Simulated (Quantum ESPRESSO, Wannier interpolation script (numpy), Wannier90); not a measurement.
# 2H CrTe2 monolayer: intrinsic Hall effects, part 2 of 3

Aim: the intrinsic anomalous Hall and Nernst conductivities of 2H CrTe2 monolayer, and how far they are converged.

Quantum ESPRESSO and Wannier90; PBE, plane waves, spinors with spin–orbit coupling; Wannier interpolation.

So far. Step 3 (Relaxation): Over 6 geometries the lattice constant goes from 3.660 to 3.665 Å and the thickness between the outer atoms from 3.41 to 3.40 Å; the total force ends at 0.0031 eV/Å. Step 4 (The state with spin–orbit coupling): The run ends ferromagnetic, in the typed pattern.

### Step 8. Wannier90

Level of this step: PBE plane-wave DFT on spinors with spin-orbit coupling, PseudoDojo norm-conserving fully relativistic potentials; Wannier functions (Wannier90).

The subspace is chosen for smoothness across the zone with the frozen states kept; with no localisation steps the functions are the projections of the trial orbitals on that subspace.

w.win

```
num_wann = 28
num_bands = 94
exclude_bands = 1-28
dis_win_max = 19.69
dis_froz_max = 4.34
dis_num_iter = 100
dis_conv_tol = 1e-7
dis_mix_ratio = 0.8
num_iter = 0
conv_tol = 1e-6
conv_window = 4
num_print_cycles = 50
guiding_centres = true
spinors = true
spn_formatted = true
write_u_matrices = true
begin projections
f=-0.000000,-0.000000,0.500000:s;d
f=0.333333,0.666667,0.602526:s;p
f=0.333333,0.666667,0.397474:s;p
end projections
begin unit_cell_cart
ang
 3.66545526 0.00000000 0.00000000
 -1.83272763 3.17437737 0.00000000
 0.00000000 0.00000000 16.59000000
end unit_cell_cart
begin atoms_frac
Cr -0.00000000 -0.00000000 0.50000000
Te 0.33333333 0.66666667 0.60252612
Te 0.33333333 0.66666667 0.39747388
end atoms_frac
mp_grid = 4 4 1
begin kpoints
 0.0000000000 0.0000000000 0.0000000000
 0.0000000000 0.2500000000 0.0000000000
 0.0000000000 0.5000000000 0.0000000000
 ... (the rest of the uniform mesh)
end kpoints
```

Command:

```bash
> OMP_NUM_THREADS=1 mpirun -n 4 wannier90.x w > wannier90.out
```

Log:

```text
[excerpt: banners, tables of k-points and intermediate centres left out]
                                    SYSTEM
                                    ------
                              Lattice Vectors (Ang)
                    a_1     3.665455   0.000000   0.000000
                    a_2    -1.832728   3.174377   0.000000
                    a_3     0.000000   0.000000  16.590000
                   Unit Cell Volume:     193.03358  (Ang^3)
                        Reciprocal-Space Vectors (Ang^-1)
                    b_1     1.714162   0.989672  -0.000000
                    b_2     0.000000   1.979344   0.000000
                    b_3     0.000000  -0.000000   0.378733
 *----------------------------------------------------------------------------*
 |   Site       Fractional Coordinate          Cartesian Coordinate (Ang)     |
 +----------------------------------------------------------------------------+
 | cr   1   0.00000   0.00000   0.50000   |    0.00000   0.00000   8.29500    |
 | te   1   0.33333   0.66667   0.60253   |   -0.00000   2.11625   9.99591    |
 | te   2   0.33333   0.66667   0.39747   |   -0.00000   2.11625   6.59409    |
 *----------------------------------------------------------------------------*
                                ------------
                                K-POINT GRID
                                ------------
             Grid size =  4 x  4 x  1      Total points =   16
 *---------------------------------- MAIN ------------------------------------*
 |  Number of Wannier Functions               :                28             |
 |  Number of Objective Wannier Functions     :                28             |
[... cut ...]
 | Iter  Delta Spread     RMS Gradient      Spread (Ang^2)            |<-- CONV
 +--------------------------------------------------------------------+<-- CONV
 Initial State
      0     0.490E+02     0.0000000000       49.0424483918             <-- CONV
 Final State
  WF centre and spread    1  ( -0.000425,  0.000246,  8.295000 )     2.18339861
  WF centre and spread    2  ( -0.001667,  0.000946,  8.294999 )     2.52849055
  WF centre and spread    3  (  0.000004, -0.000002,  8.295000 )     0.82222120
  WF centre and spread    4  (  0.000042, -0.000024,  8.295000 )     1.36750760
  WF centre and spread    5  ( -0.000000, -0.004181,  8.295000 )     0.78418832
  WF centre and spread    6  ( -0.000012, -0.002757,  8.295000 )     1.00394948
  WF centre and spread    7  ( -0.000000,  0.004247,  8.295000 )     0.78418878
  WF centre and spread    8  ( -0.000000,  0.002837,  8.295000 )     1.00396103
  WF centre and spread    9  ( -0.000000, -0.036152,  8.295000 )     0.82400220
  WF centre and spread   10  ( -0.000010, -0.062062,  8.295000 )     1.22207443
  WF centre and spread   11  ( -0.000002,  0.036194,  8.295000 )     0.82400418
  WF centre and spread   12  ( -0.000028,  0.062285,  8.295000 )     1.22215193
  WF centre and spread   13  ( -0.000020,  2.116263,  9.974242 )     1.49003069
  WF centre and spread   14  ( -0.000029,  2.116268,  9.973953 )     1.49607750
  WF centre and spread   15  ( -0.000036,  2.116273, 10.016041 )     2.56410593
  WF centre and spread   16  ( -0.000134,  2.116328, 10.038755 )     2.50329448
  WF centre and spread   17  ( -0.000009,  2.131991,  9.936315 )     2.33122540
  WF centre and spread   18  ( -0.000068,  2.120167,  9.977613 )     2.26028838
  WF centre and spread   19  ( -0.000011,  2.099388,  9.936363 )     2.33114525
  WF centre and spread   20  ( -0.000033,  2.112118,  9.977765 )     2.25998835
  WF centre and spread   21  ( -0.000020,  2.116263,  6.615758 )     1.49003069
  WF centre and spread   22  ( -0.000029,  2.116268,  6.616047 )     1.49607726
  WF centre and spread   23  ( -0.000036,  2.116273,  6.573959 )     2.56410580
  WF centre and spread   24  ( -0.000134,  2.116328,  6.551245 )     2.50329413
  WF centre and spread   25  ( -0.000009,  2.131991,  6.653685 )     2.33122547
  WF centre and spread   26  ( -0.000068,  2.120167,  6.612386 )     2.26028771
  WF centre and spread   27  ( -0.000011,  2.099388,  6.653637 )     2.33114529
  WF centre and spread   28  ( -0.000033,  2.112118,  6.612235 )     2.25998773
  Sum of centres and spreads ( -0.002777, 33.859168,232.259998 )    49.04244836
         Spreads (Ang^2)       Omega I      =    35.376691964
        ================       Omega D      =     0.081600855
                               Omega OD     =    13.584155573
    Final Spread (Ang^2)       Omega Total  =    49.042448392
 Writing checkpoint file w.chk... done
 *---------------------------------------------------------------------------*
 |                               PLOTTING                                    |
 *---------------------------------------------------------------------------*
 All done: wannier90 exiting
```

Numbers from this step:

```yaml
gauge_invariant_spread: 35.38 Å²
diagonal_spread: 0.08160 Å²
off_diagonal_spread: 13.58 Å²
total_spread: 49.04 Å²
```

### Step 9. Check of the interpolation

Before any sum the model is held against the path.

w.win

```
(the same file with)
geninterp = true
```

Command:

```bash
> OMP_NUM_THREADS=1 postw90.x w > geninterp.out
```

Log:

```text
[excerpt: banners, tables of k-points and intermediate centres left out]
                                    SYSTEM
                                    ------
                              Lattice Vectors (Ang)
                    a_1     3.665455   0.000000   0.000000
                    a_2    -1.832728   3.174377   0.000000
                    a_3     0.000000   0.000000  16.590000
                   Unit Cell Volume:     193.03358  (Ang^3)
                        Reciprocal-Space Vectors (Ang^-1)
                    b_1     1.714162   0.989672  -0.000000
                    b_2     0.000000   1.979344   0.000000
                    b_3     0.000000  -0.000000   0.378733
 *----------------------------------------------------------------------------*
 |   Site       Fractional Coordinate          Cartesian Coordinate (Ang)     |
 +----------------------------------------------------------------------------+
 | cr   1   0.00000   0.00000   0.50000   |    0.00000   0.00000   8.29500    |
 | te   1   0.33333   0.66667   0.60253   |   -0.00000   2.11625   9.99591    |
 | te   2   0.33333   0.66667   0.39747   |   -0.00000   2.11625   6.59409    |
 *----------------------------------------------------------------------------*
 *-------------------------------- POSTW90 -----------------------------------*
 |  Number of Wannier Functions               :                28             |
 |  Number of electrons per state             :                 1             |
 |  Scissor shift applied to conduction bands :             0.000             |
 |  Number of valence bands                   :       not defined             |
 |  Fermi energy (eV)                         :             0.000             |
 |  Output verbosity (1=low, 5=high)          :                 1             |
[... cut ...]
 *----------------------------------------------------------------------------*
 *----------------------------------------------------------------------------*
 *------------------------Generic Band Interpolation--------------------------*
 |  Compute Properties at given k-points      :                 T             |
 |  Calculate band gradients                  :                 F             |
 |  Write data into a single file             :                 T             |
 *----------------------------------------------------------------------------*
 *---------------------------------- K-MESH ----------------------------------*
 +----------------------------------------------------------------------------+
 |                    Distance to Nearest-Neighbour Shells                    |
 |                    ------------------------------------                    |
 |          Shell             Distance (Ang^-1)          Multiplicity         |
 |          -----             -----------------          ------------         |
 +----------------------------------------------------------------------------+
 | The b-vectors are chosen automatically                                     |
 | The following shells are used:                       1,  2                 |
 +----------------------------------------------------------------------------+
 |                        Shell   # Nearest-Neighbours                        |
 |                        -----   --------------------                        |
 |                          1               2                                 |
 |                          2               6                                 |
 +----------------------------------------------------------------------------+
 | Completeness relation is fully satisfied [Eq. (B1), PRB 56, 12847 (1997)]  |
 +----------------------------------------------------------------------------+
 |                  b_k Vectors (Ang^-1) and Weights (Ang^2)                  |
 |                  ----------------------------------------                  |
 |            No.         b_k(x)      b_k(y)      b_k(z)        w_b           |
 |            ---        --------------------------------     --------        |
 +----------------------------------------------------------------------------+
 |                           b_k Directions (Ang^-1)                          |
 |                           -----------------------                          |
 |            No.           x           y           z                         |
 |            ---        --------------------------------                     |
 +----------------------------------------------------------------------------+
 Reading restart information from file w.chk :
 written on   at 03:52:58 ... done
 *---------------------------------------------------------------------------*
 |                      Generic Band Interpolation routines                  |
 *---------------------------------------------------------------------------*
 |                                All done.                                  |
 *---------------------------------------------------------------------------*
 *===========================================================================*
 *===========================================================================*
 All done: postw90 exiting
```

Hardware: 1 MPI rank.

Wannier model against the run's bands. The electronic bands at the labelled points (eV, zero at the Fermi level; # counts the bands kept):

| point | #11 | #12 | #13 | #14 | #15 | #16 | #17 | #18 |
| --- | --- | --- | --- | --- | --- | --- | --- | --- |
| Γ | -0.48 | -0.24 | 0.06 | 1.42 | 1.91 | 2.08 | 2.42 | 2.50 |
| halfway | -0.99 | -0.79 | -0.57 | 0.10 | 0.96 | 0.97 | 1.04 | 2.14 |
| M | -1.24 | -0.79 | -0.75 | -0.49 | -0.16 | 0.59 | 1.98 | 2.09 |
| halfway | -1.31 | -1.20 | -0.82 | -0.66 | -0.07 | 0.99 | 1.38 | 2.10 |
| K | -1.42 | -1.03 | -0.96 | -0.73 | 0.13 | 0.73 | 1.33 | 2.05 |
| halfway | -1.29 | -0.81 | -0.68 | -0.01 | 0.47 | 0.98 | 1.02 | 2.03 |
| Γ | -0.48 | -0.24 | 0.06 | 1.42 | 1.91 | 2.08 | 2.42 | 2.50 |

The same for DFT:

| point | #11 | #12 | #13 | #14 | #15 | #16 | #17 | #18 |
| --- | --- | --- | --- | --- | --- | --- | --- | --- |
| Γ | -0.48 | -0.24 | 0.06 | 1.42 | 1.91 | 2.08 | 2.42 | 2.50 |
| M | -1.24 | -0.79 | -0.75 | -0.49 | -0.16 | 0.59 | 1.98 | 2.09 |
| K | -1.42 | -1.04 | -0.97 | -0.72 | 0.15 | 0.86 | 1.26 | 2.10 |
| Γ | -0.48 | -0.24 | 0.06 | 1.42 | 1.91 | 2.08 | 2.42 | 2.50 |

This step gave:

- miss along the path near the Fermi energy, r.m.s.: 0.0288 eV
- miss along the path near the Fermi energy, largest: 0.172 eV

(Part 2 of 3 ends here.)

[Logs and program files are shortened in this print: banners, set-up blocks, solver, clock and traceback lines can be left out without a mark of their own.]

[Logs are printed without paths, hosts, clocks, repeated set-up lines and the standing remarks that a program may print on its own settings, such as how far it seeks lower states.]

[Hosts, paths, dates, database ids (printed as entryN), source tags and the programs' standing remarks are cut or masked in the printed files.]

[Where a cell is said to come from a database of computed structures, the database is the Materials Project.]

[Lattice constants of own cells that a recipe calls measured were typed without a cited source.]

[This study's Quantum ESPRESSO runs used version 7.5.]
